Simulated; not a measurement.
# Simulated STM of Rh(110)-(1x2)-Li, shortbridge site

What would an STM show on Rh(110)-(1x2)-Li, shortbridge site at several biases?

Calculated with an electronic-structure code; plane-wave DFT, PBE-D3(BJ), built-in PAW, in the first sound run; inputs show where later runs differ.

## (1) Set-up

The cell holds 11 atoms: 10 Rh and 1 Li. Its edges and angles: a = 7.600 Å, b = 2.687 Å, c = 24.777 Å, α = 90.0°, β = 90.0°, γ = 90.0°. Vacuum lies along c.

## (2) Relaxing the slab

The structure is relaxed first, because levels and dipoles at a surface follow the positions of the outer atoms.

Input file input.yaml:

```yaml
crystal:
  lattice:
    - [7.6, 0.0, 0.0]
    - [0.0, 2.6870057685, 0.0]
    - [0.0, 0.0, 24.7774673823]
  atoms:
    - { symbol: Rh, position: [0.0, 0.0, 0.3430536248] }
    - { symbol: Rh, position: [0.5, 0.0, 0.3430536248] }
    - { symbol: Rh, position: [0.25, 0.5, 0.3972763936] }
    - { symbol: Rh, position: [0.75, 0.5, 0.3972763936] }
    - { symbol: Rh, position: [0.0, 0.0, 0.4514991624] }
    - { symbol: Rh, position: [0.5, 0.0, 0.4514991624] }
    - { symbol: Rh, position: [0.25, 0.5, 0.5057219311] }
    - { symbol: Rh, position: [0.75, 0.5, 0.5057219311] }
    - { symbol: Rh, position: [0.0, 0.0, 0.5599446999] }
    - { symbol: Rh, position: [0.5, 0.0, 0.5599446999] }
    - { symbol: Li, position: [0.0, 0.5, 0.6569463752] }
kpoints:
  mp_grid: { grid: [4, 10, 1] }
hamiltonian:
  xc: pbe
  dispersion: d3bj
scf:
  occupations: { method: fermi_dirac, width: 0.1 }
  convergence: { dr2_threshold: 1.0e-08 }
efield:
  axis: 3
  dipole_correction: true
  ramp_position: 0.97
  ramp_width: 0.06
relax:
  f_tol: 0.015
  max_steps: 90
  constraints: [{ sites: [0, 1, 2, 3] }]
output:
  write_potential: true
  write_density: true
  volumetric_format: npy
```

Run with:

```sh
> dft run input.yaml --threads 4 --pin off --max-ram 6144MiB --backend cpu --events-out ev --progress --plain --runs-dir out
```

Numbers of over 12 decimals in the logs are rounded to 6 here.

The log of the run:

```text
Engine: dft, aarch64-unknown-linux-gnu
Pseudopotentials: kind: paw
Pseudopotential: Rh, paw, valence charge 17, recommended cutoff 420 eV (normal), Rh.paw
Pseudopotential: Li, paw, valence charge 3, recommended cutoff 420 eV (normal), Li.paw
Functional definition: PBE
  parameter kappa = 0.804
  parameter beta = 0.066725
  exchange = pbe_x(kappa = kappa, mu = beta*pi^2/3)
  correlation = pbe_c(beta = beta)
Crystal: 11 atoms, lattice volume = 505.987 Å³
Basis set: ecut = 420 eV, 9975 PW (Γ), exchange–correlation on 108×36×360 points (8 copies of the dense FFT grid, shifted against one another)
Bands: 104, of which v1, the nominal top of the filled ones, is band 87 counted from 1 (86 counted from 0)
Symmetry: 4 space group operations
Space group: Pmm2 (ITA 25), of the structure as read, at distance tolerance 8.0e-5 Å
k-points: 18 of 40
Non-local potential: Rh, projectors of the file, l = 0: 3, l = 1: 2, l = 2: 2, l = 3: 1
Non-local potential: Li, projectors of the file, l = 0: 3, l = 1: 2, l = 2: 1
PAW form: soft (Blöchl's): semilocal exchange-correlation on the pseudo side does not see the compensation charge
PAW one-centre angular grid: Rh, 590 points (default); XC on 64 Gauss nodes
PAW one-centre angular grid: Li, 110 points (default); XC on 64 Gauss nodes
Initial density: superposition of atomic densities (neutral atoms: chi_scale 0, normalization atom), corrected by the library's trained network
Initial wavefunctions: pseudopotential atomic-orbital guess
Functional: x = pbe(κ = 0.804, μ = 0.219515), c = pbe(β = 0.066725)
SCF iter   1: F=—  HF=-64232.219296 eV  |F-HF|=—  |Δ(HF+E_count)|=         —  Δρ=6.52e-3  dr2=1.60e0  ethr=1.77e-3  p=0.228 e·Å  D=8.15e-2 V/Å  ΔV_dip=-2.02 eV  dr2_dipole=6.77e-1  V_vac-E_F(+/−)=2.42/4.44 eV  ⟨swp⟩=7.8  Hψ=7624  notcnv=0  defer=12
efield: sawtooth ramp at fractional position 0.9700 (set: `efield.ramp_position`, or a place that a band, a saddle search or an elastic batch's reference lends), width 0.0600; the density the first Hamiltonian is built on has a dipole p = 0.228 e·Å; the dipole correction subtracts the counter field D = 8.15e-2 V/Å, which shifts the + side's vacuum level by -2.02 eV against the − side's; the planar-averaged density in the ramp window peaks in size at 2.1e-5 e/Å³
preconditioner: auto → LDOS  [metal: Δε(μ)=0.003 eV  Ē_g=4.612 eV  σ=0.100 eV  W_gap=0.01  n_scr=76 (ndim 8)  ℏωp=15.7 eV  f_vac=0.625  D(μ)=19.63/eV (n_scr^D=152)  β→1.0]
SCF iter   2: F=—  HF=-64232.184563 eV  |F-HF|=—  |Δ(HF+E_count)|=   3.47e-2  Δρ=3.38e-3  dr2=6.65e-2  ethr=9.27e-4  p=0.210 e·Å  D=7.49e-2 V/Å  ΔV_dip=-1.86 eV  dr2_dipole=1.70e-2  V_vac-E_F(+/−)=2.79/4.64 eV  ⟨swp⟩=2.0  Hψ=2294  notcnv=0  defer=26
SCF iter   3: F=—  HF=-64232.189081 eV  |F-HF|=—  |Δ(HF+E_count)|=   4.52e-3  Δρ=2.60e-3  dr2=3.33e-2  ethr=3.84e-5  p=0.203 e·Å  D=7.27e-2 V/Å  ΔV_dip=-1.80 eV  dr2_dipole=3.28e-3  V_vac-E_F(+/−)=2.83/4.63 eV  ⟨swp⟩=2.6  Hψ=3689  notcnv=0  defer=26
SCF iter   4: F=—  HF=-64232.183786 eV  |F-HF|=—  |Δ(HF+E_count)|=   5.29e-3  Δρ=4.54e-4  dr2=1.46e-3  ethr=1.93e-5  p=0.204 e·Å  D=7.29e-2 V/Å  ΔV_dip=-1.81 eV  dr2_dipole=1.82e-4  V_vac-E_F(+/−)=2.85/4.66 eV  ⟨swp⟩=2.2  Hψ=2942  notcnv=0  defer=26
SCF iter   5: F=—  HF=-64232.183784 eV  |F-HF|=—  |Δ(HF+E_count)|=   2.04e-6  Δρ=1.80e-4  dr2=2.64e-4  ethr=8.46e-7  p=0.202 e·Å  D=7.24e-2 V/Å  ΔV_dip=-1.79 eV  dr2_dipole=1.91e-6  V_vac-E_F(+/−)=2.87/4.66 eV  ⟨swp⟩=3.0  Hψ=3616  notcnv=0  defer=26
SCF iter   6: F=—  HF=-64232.183796 eV  |F-HF|=—  |Δ(HF+E_count)|=   1.23e-5  Δρ=7.58e-5  dr2=4.48e-5  ethr=1.53e-7  p=0.202 e·Å  D=7.23e-2 V/Å  ΔV_dip=-1.79 eV  dr2_dipole=4.51e-7  V_vac-E_F(+/−)=2.87/4.66 eV  ⟨swp⟩=2.1  Hψ=2582  notcnv=0  defer=26
SCF iter   7: F=—  HF=-64232.183556 eV  |F-HF|=—  |Δ(HF+E_count)|=   2.41e-4  Δρ=3.14e-5  dr2=1.03e-5  ethr=2.59e-8  p=0.202 e·Å  D=7.23e-2 V/Å  ΔV_dip=-1.79 eV  dr2_dipole=7.06e-8  V_vac-E_F(+/−)=2.88/4.67 eV  ⟨swp⟩=2.1  Hψ=2766  notcnv=0  defer=26
SCF iter   8: F=—  HF=-64232.184061 eV  |F-HF|=—  |Δ(HF+E_count)|=   5.05e-4  Δρ=1.55e-5  dr2=2.86e-6  ethr=5.94e-9  p=0.202 e·Å  D=7.22e-2 V/Å  ΔV_dip=-1.79 eV  dr2_dipole=2.70e-8  V_vac-E_F(+/−)=2.88/4.67 eV  ⟨swp⟩=2.8  Hψ=2873  notcnv=0  defer=25
SCF iter   9: F=—  HF=-64232.184061 eV  |F-HF|=—  |Δ(HF+E_count)|=   6.27e-7  Δρ=5.37e-6  dr2=3.45e-7  ethr=1.65e-9  p=0.202 e·Å  D=7.22e-2 V/Å  ΔV_dip=-1.79 eV  dr2_dipole=3.15e-9  V_vac-E_F(+/−)=2.88/4.67 eV  ⟨swp⟩=2.2  Hψ=2777  notcnv=0  defer=24
SCF iter  10: F=—  HF=-64232.184062 eV  |F-HF|=—  |Δ(HF+E_count)|=   2.36e-7  Δρ=2.71e-6  dr2=5.46e-8  ethr=1.99e-10  p=0.202 e·Å  D=7.22e-2 V/Å  ΔV_dip=-1.79 eV  dr2_dipole=1.23e-9  V_vac-E_F(+/−)=2.88/4.67 eV  ⟨swp⟩=2.2  Hψ=2745  notcnv=0  defer=24
SCF iter  11: F=-64232.184062 eV  HF=-64232.184062 eV  |F-HF|=1.89e-8  |Δ(HF+E_count)|=   6.39e-8  Δρ=8.69e-7  dr2=5.36e-9  ethr=5.78e-12  p=0.202 e·Å  D=7.22e-2 V/Å  ΔV_dip=-1.79 eV  dr2_dipole=4.91e-10  V_vac-E_F(+/−)=2.88/4.67 eV  ⟨swp⟩=10.0  Hψ=13117  notcnv=0
SCF 1 converged in 11 iterations: F = -64232.184062 eV  dr2 = 5.36e-9
  greatest PAW one-centre occupation: 1.000 electrons in one spin orbital (limit 2), on the Rh atom at site 5 (counted from 0), in its partial waves of l = 0
relax step   1: F+E_penalty+E_count = -64232.18406160 eV  Δ(F+E_penalty+E_count) = +0.000e0 eV  max|allowed force component| = 8.509e-1 eV/Å  Δτ_max = 0.0000 Å  (11 SCF iters, accepted)
Initial density: handed on by an earlier stage of this run
Initial wavefunctions: those handed on with the density
iter 1 solved again at ethr=6.85e-4 eV; its pass at ethr=3.10e-3 eV (dr2=1.19e0 eV) is discarded
SCF iter   1: F=—  HF=-64232.464644 eV  |F-HF|=—  |Δ(HF+E_count)|=         —  Δρ=9.78e-3  dr2=1.18e0  ethr=6.85e-4  p=0.202 e·Å  D=7.22e-2 V/Å  ΔV_dip=-1.79 eV  dr2_dipole=3.07e-4  V_vac-E_F(+/−)=2.89/4.68 eV  ⟨swp⟩=1.0  Hψ=6098  notcnv=0  defer=24
efield: sawtooth ramp at fractional position 0.9700 (set: `efield.ramp_position`, or a place that a band, a saddle search or an elastic batch's reference lends), width 0.0600; the density the first Hamiltonian is built on has a dipole p = 0.202 e·Å; the dipole correction subtracts the counter field D = 7.22e-2 V/Å, which shifts the + side's vacuum level by -1.79 eV against the − side's; the planar-averaged density in the ramp window peaks in size at 5.6e-6 e/Å³
preconditioner: auto → LDOS  [metal: Δε(μ)=0.010 eV  Ē_g=4.769 eV  σ=0.100 eV  W_gap=0.02  n_scr=76 (ndim 8)  ℏωp=15.7 eV  f_vac=0.628  D(μ)=19.40/eV (n_scr^D=152)  β→1.0]
[...]
greatest PAW one-centre occupation: 1.000 electrons in one spin orbital (limit 2), on the Li atom at site 10 (counted from 0), in its partial waves of l = 0
relax step   3: F+E_penalty+E_count = -64232.47798955 eV  Δ(F+E_penalty+E_count) = -7.329e-2 eV  max|allowed force component| = 1.162e-1 eV/Å  Δτ_max = 0.1958 Å  (12 SCF iters, accepted)
[...]
relax step   4: F+E_penalty+E_count = -64232.48313754 eV  Δ(F+E_penalty+E_count) = -5.148e-3 eV  max|allowed force component| = 4.498e-2 eV/Å  Δτ_max = 0.0636 Å  (11 SCF iters, accepted)
SCF iter   1: F=—  HF=-64232.483772 eV  |F-HF|=—  |Δ(HF+E_count)|=         —  Δρ=7.61e-4  dr2=5.92e-3  ethr=1.28e-5  p=0.208 e·Å  D=7.43e-2 V/Å  ΔV_dip=-1.84 eV  dr2_dipole=1.57e-3  V_vac-E_F(+/−)=2.76/4.60 eV  ⟨swp⟩=2.3  Hψ=3420  notcnv=0  defer=30
efield: sawtooth ramp at fractional position 0.9700 (set: `efield.ramp_position`, or a place that a band, a saddle search or an elastic batch's reference lends), width 0.0600; the density the first Hamiltonian is built on has a dipole p = 0.208 e·Å; the dipole correction subtracts the counter field D = 7.43e-2 V/Å, which shifts the + side's vacuum level by -1.84 eV against the − side's; the planar-averaged density in the ramp window peaks in size at 7.9e-6 e/Å³
preconditioner: auto → LDOS  [metal: Δε(μ)=0.005 eV  Ē_g=4.817 eV  σ=0.100 eV  W_gap=0.01  n_scr=76 (ndim 8)  ℏωp=15.7 eV  f_vac=0.634  D(μ)=19.32/eV (n_scr^D=152)  β→1.0]
SCF iter   2: F=—  HF=-64232.483486 eV  |F-HF|=—  |Δ(HF+E_count)|=   2.86e-4  Δρ=4.21e-4  dr2=8.73e-4  ethr=3.42e-6  p=0.207 e·Å  D=7.40e-2 V/Å  ΔV_dip=-1.83 eV  dr2_dipole=1.05e-4  V_vac-E_F(+/−)=2.77/4.60 eV  ⟨swp⟩=2.1  Hψ=3187  notcnv=0  defer=30
SCF iter   3: F=—  HF=-64232.483481 eV  |F-HF|=—  |Δ(HF+E_count)|=   5.56e-6  Δρ=2.03e-4  dr2=2.94e-4  ethr=5.05e-7  p=0.207 e·Å  D=7.41e-2 V/Å  ΔV_dip=-1.84 eV  dr2_dipole=3.45e-5  V_vac-E_F(+/−)=2.77/4.60 eV  ⟨swp⟩=2.1  Hψ=3084  notcnv=0  defer=30
SCF iter   4: F=—  HF=-64232.483446 eV  |F-HF|=—  |Δ(HF+E_count)|=   3.43e-5  Δρ=3.93e-5  dr2=2.31e-5  ethr=1.70e-7  p=0.207 e·Å  D=7.41e-2 V/Å  ΔV_dip=-1.84 eV  dr2_dipole=2.71e-7  V_vac-E_F(+/−)=2.76/4.60 eV  ⟨swp⟩=3.4  Hψ=3411  notcnv=0  defer=30
SCF iter   5: F=—  HF=-64232.483193 eV  |F-HF|=—  |Δ(HF+E_count)|=   2.53e-4  Δρ=2.04e-5  dr2=3.99e-6  ethr=1.33e-8  p=0.207 e·Å  D=7.42e-2 V/Å  ΔV_dip=-1.84 eV  dr2_dipole=7.99e-8  V_vac-E_F(+/−)=2.76/4.60 eV  ⟨swp⟩=2.2  Hψ=2755  notcnv=0  defer=30
SCF iter   6: F=—  HF=-64232.483686 eV  |F-HF|=—  |Δ(HF+E_count)|=   4.93e-4  Δρ=7.39e-6  dr2=6.50e-7  ethr=2.31e-9  p=0.208 e·Å  D=7.43e-2 V/Å  ΔV_dip=-1.84 eV  dr2_dipole=9.77e-8  V_vac-E_F(+/−)=2.76/4.60 eV  ⟨swp⟩=2.2  Hψ=2681  notcnv=0  defer=30
SCF iter   7: F=—  HF=-64232.483687 eV  |F-HF|=—  |Δ(HF+E_count)|=   3.16e-7  Δρ=2.63e-6  dr2=6.99e-8  ethr=3.76e-10  p=0.208 e·Å  D=7.43e-2 V/Å  ΔV_dip=-1.84 eV  dr2_dipole=2.26e-8  V_vac-E_F(+/−)=2.76/4.60 eV  ⟨swp⟩=2.2  Hψ=2703  notcnv=0  defer=30
SCF iter   8: F=—  HF=-64232.483687 eV  |F-HF|=—  |Δ(HF+E_count)|=   1.48e-7  Δρ=1.22e-6  dr2=2.19e-8  ethr=4.04e-11  p=0.208 e·Å  D=7.43e-2 V/Å  ΔV_dip=-1.84 eV  dr2_dipole=3.41e-9  V_vac-E_F(+/−)=2.76/4.60 eV  ⟨swp⟩=3.0  Hψ=3494  notcnv=0  defer=30
SCF iter   9: F=-64232.483687 eV  HF=-64232.483687 eV  |F-HF|=1.36e-8  |Δ(HF+E_count)|=   7.87e-8  Δρ=5.34e-7  dr2=3.68e-9  ethr=5.78e-12  p=0.208 e·Å  D=7.43e-2 V/Å  ΔV_dip=-1.84 eV  dr2_dipole=1.15e-11  V_vac-E_F(+/−)=2.76/4.60 eV  ⟨swp⟩=9.4  Hψ=12603  notcnv=0
SCF 5 converged in 9 iterations: F = -64232.483687 eV  dr2 = 3.68e-9
relax step   5: F+E_penalty+E_count = -64232.48368684 eV  Δ(F+E_penalty+E_count) = -5.493e-4 eV  max|allowed force component| = 4.191e-3 eV/Å  Δτ_max = 0.0089 Å  (9 SCF iters, accepted)
NSCF: frozen V_eff on 18 k-points
the band table was solved once a step of the walk had ended and its energy, with any forces and stress, was formed, with the checks that follow a solve (9212 applications of the Hamiltonian). They found nothing against the state; the energy, forces and stress were not computed again (output.eigenvalues in the input reference)
WARN: The output density's exchange-correlation potential varies sharply where the density is thin. Do not read a vacuum level from v_tot or v_xc, or from such a field of the output density. On a cell that repeats whose density bears no net charge and no dipole along the vacuum's axis use v_es (v_loc + v_h of the components); under efield.dipole_correction with no amplitude use v_es + v_field, which holds any externa [...]
SCF converged after 9 iterations
Free energy (F): -64232.483687 eV
Harris-Foulkes:  -64232.483687 eV  (|F-HF|=1.36e-8)
Internal energy: -64231.852305 eV  (E = F + TS)
E sigma→0 (E₀):  -64232.167996 eV
Entropy (-TS):   -0.631382 eV (-57.398 meV/atom)
Fermi energy:    3.560059 eV
Dipole field:    D = 0.074318 V/Å  (p = 0.207813 e·Å, saw-weighted, corrected)
Work function:   Φ+ = 2.7604 eV   Φ− = 4.6018 eV
Levels:          The Fermi level and band energies are counted from a zero that moves with the ramp; work functions are not
--- Per-component energies (eV) ---
  E_band       = -4076.937638
  E_kinetic    = 5747.701637
  E_local      = -303312.544909  (includes V_loc(G=0)·N_el)
  E_nonlocal   = 3525.205461
  E_hartree    = 147732.688020
  E_xc         = -2220.393472
  E_vxc        = -2786.491442  (∫ρ·V_xc dr)
  E_paw        = -35894.790809  (= ΣΔE_a)
  E_vpaw       = -2730.919252  (= ΣTr[D̂ρ^β])
  E_aug_tail   = 0.008619  (compensation charges beyond the density's cutoff)
  E_efield     = 0.007722  (sawtooth field / dipole correction)
  E_vefield    = 14.735152  (∫n·V_field dr)
  E_ewald      = 120194.803786
  E_disp       = -4.538360  (pairwise vdW)
  E_smearing   = -0.631382  (= −TS)
  E_closure    = -0.000000  (closes the sum)
  Σ components = -64232.483687   (vs F -64232.483687, Δ=0.00e0)
--- Forces (eV/Å), atoms counted from 1 ---
  atom   1  Rh    -0.00000000     0.00000000     0.59251930
  atom   2  Rh    -0.00000000     0.00000000     0.85113231
  atom   3  Rh     0.12803859    -0.00000000    -0.72476510
  atom   4  Rh    -0.12803859     0.00000000    -0.72476510
  atom   5  Rh    -0.00000000     0.00000000     0.00419070
  atom   6  Rh     0.00000000    -0.00000000    -0.00140222
  atom   7  Rh     0.00083052    -0.00000000     0.00175557
  atom   8  Rh    -0.00083052     0.00000000     0.00175557
  atom   9  Rh     0.00000000     0.00000000    -0.00137066
  atom  10  Rh     0.00000000    -0.00000000    -0.00058502
  atom  11  Li    -0.00000000    -0.00000000     0.00151182
  max |Σ_I F_I| component: 2.28e-5 eV/Å
--- Band table (eV; the first three rows and the last of 18) ---
  k-point 0: bands = [... 83 lower, 3.1165, 3.2634, 3.3946, 3.4872, 3.6003, 3.6992, 3.8347, 3.9025, ... 13 higher]
  k-point 1: bands = [... 83 lower, 3.0698, 3.1053, 3.1215, 3.3368, 3.3561, 3.4837, 3.6186, 3.7670, ... 13 higher]
  k-point 2: bands = [... 83 lower, 3.0145, 3.1044, 3.1591, 3.2022, 3.2752, 3.4236, 3.4415, 3.7396, ... 13 higher]
  k-point 17: bands = [... 83 lower, 3.6454, 3.7288, 4.1107, 4.2946, 4.2960, 4.3168, 4.3261, 4.3342, ... 13 higher]
--- Relaxed structure (5 steps of the walk, 5 accepted, 0 SCFs on fresh bases) ---
  F+E_penalty+E_count = -64232.48368684 eV   max|allowed force component| = 4.191e-3 eV/Å
  atoms:
    - { symbol: Rh, position: [0.0, 0.0, 0.3430536248] }
    - { symbol: Rh, position: [0.5, 0.0, 0.3430536248] }
    - { symbol: Rh, position: [0.25, 0.500000, 0.3972763936] }
    - { symbol: Rh, position: [0.75, 0.500000, 0.3972763936] }
    - { symbol: Rh, position: [6.407370823703509e-19, 0, 0.447959] }
    - { symbol: Rh, position: [0.5, 0, 0.449608] }
    - { symbol: Rh, position: [0.248537, 0.500000, 0.507869] }
    - { symbol: Rh, position: [0.751463, 0.500000, 0.507869] }
    - { symbol: Rh, position: [7.234021876189379e-19, 0, 0.555947] }
    - { symbol: Rh, position: [0.5, 0, 0.555362] }
    - { symbol: Li, position: [3.2690451696961088e-18, 0.500000, 0.638883] }
```

Run time: 2.8 min. Hardware: 4 threads of Arm Neoverse V1, shared host; peak memory 1.6 GiB.

Relaxation path:

```
step  energy less that of the first step (eV)  largest force component (eV/Å)
   1                                   0.0000                          0.8509
   2                                  -0.2206                          0.4492
   3                                  -0.2939                          0.1162
   4                                  -0.2991                          0.0450
   5                                  -0.2996                          0.0042
```

The run keeps the 4 symmetry operations that it works with, so distortions that break them were not tested.

The atoms that moved most (Å):

```
atom      dx     dy      dz  length
Li11   0.000  0.000  -0.448   0.448
Rh10   0.000  0.000  -0.114   0.114
 Rh9   0.000  0.000  -0.099   0.099
 Rh5   0.000  0.000  -0.088   0.088
 Rh8   0.011  0.000   0.053   0.054
 Rh7  -0.011  0.000   0.053   0.054
 Rh6   0.000  0.000  -0.047   0.047
```

Numbers from this step:

```yaml
energy_at_zero_smearing: -64232.1680 eV
work_function_upper_face: 2.760 eV
work_function_lower_face: 4.602 eV
dipole_along_the_normal: 0.2078 e·Å
step_between_the_vacuum_levels: -1.841 eV
```

The relaxation took 5 steps and lowered the energy by 0.30 eV; the largest force on the free atoms ends at 0.0042 eV/Å.

The work function of the upper face is 2.76 eV.

(Part 1 of 3 ends here.)

[Logs are printed without paths, hosts, clocks, repeated set-up lines and the standing remarks that a program may print on its own settings, such as how far it seeks lower states.]

[Hosts, paths, dates, database ids (printed as entryN), source tags and the programs' standing remarks are cut or masked in the printed files.]
